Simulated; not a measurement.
Records of electronic-structure calculations.

λ, α²F and ρ(T) of Ni(111) film of 5 layers. The cell holds 5 atoms: 5 Ni. Cell: a = 2.423 Å, b = 2.423 Å, c = 40.058 Å, α = 90.0°, β = 90.0°, γ = 120.0°. It derives from Ni. Vacuum lies along c. The calculation used DFT PBEsol, scalar-relativistic, plane waves, PAW; PAW set soft_1, with cutoff 420 eV, 12×12×1 k-mesh, Gaussian occupations, smearing width 0.15 eV, collinear spin, 24×24×1 scattering mesh, 3×3×1 q-mesh, PAW set soft 1, starting moments 0.75 0.78 0.74 0.78 0.75 μB in one of its runs. The run is PBEsol, q 3×3×1, k 12×12×1, scattering 24×24×1. The coupling constant λ is spin up: 0.0603; spin down: 0.413. The log mean phonon energy ħω_log is spin up: 21.4 meV; spin down: 22.8 meV and the states at the Fermi level are spin up: 0.819 states/eV/spin/cell; spin down: 10.2 states/eV/spin/cell. The sheet resistance at 300 K is 17.3 Ω per square, the change between its two finest scattering meshes is λ 71 % and the time of that run is 36 min. It took 6 runs, 54 min in all on 8 threads of Arm Neoverse V2, shared host (the runs of this entry). On the last rung that gave a resistivity at the base settings (q 3×3×1, k 12×12×1, scattering 24×24×1), Ni(111) film of 5 layers has λ = 0.39 and a phonon-limited sheet resistance of 17.3 Ω per square at 300 K. The coupling is moderate (λ = 0.39), so phonons raise the electrons' mass at the Fermi surface by about 39 % in the mean of the spin channels, weighted by their densities of states, if this value holds on finer meshes. The run is spin-polarised, with a total moment of 3.27 μB a cell (absolute 3.71). Values taken over the cell's volume include its vacuum. The program's warnings: eigensolver not converged, symmetry narrowed by fft grid and unstable at wavevector. The structure is a hand-built model. In the run quoted no mode is imaginary at the wavevectors of the 3×3×1 mesh; wavevectors off that mesh are interpolated. Only scattering by harmonic phonons counts; impurities, grain boundaries, magnons and spin disorder and thermal expansion are left out. The magnetic order is the one started from and need not be the ground state. The structure was built by hand as an ordered model, and its stability against other phases was not tested.

```xyz
5
Lattice="2.4231 0.0000 0.0000 -1.2115 2.0985 0.0000 0.0000 0.0000 40.0582" Properties=species:S:1:pos:R:3
Ni    0.0000    0.0000    5.5652
Ni    0.0000    1.3990    7.5533
Ni    1.2115    0.6995    9.5645
Ni    0.0000    0.0000   11.5758
Ni    0.0000    1.3990   13.5639
```

[Logs are printed without paths, hosts, clocks, repeated set-up lines and the standing remarks that a program may print on its own settings, such as how far it seeks lower states.]

[Hosts, paths, dates, database ids (printed as entryN), source tags and the programs' standing remarks are cut or masked in the printed files.]
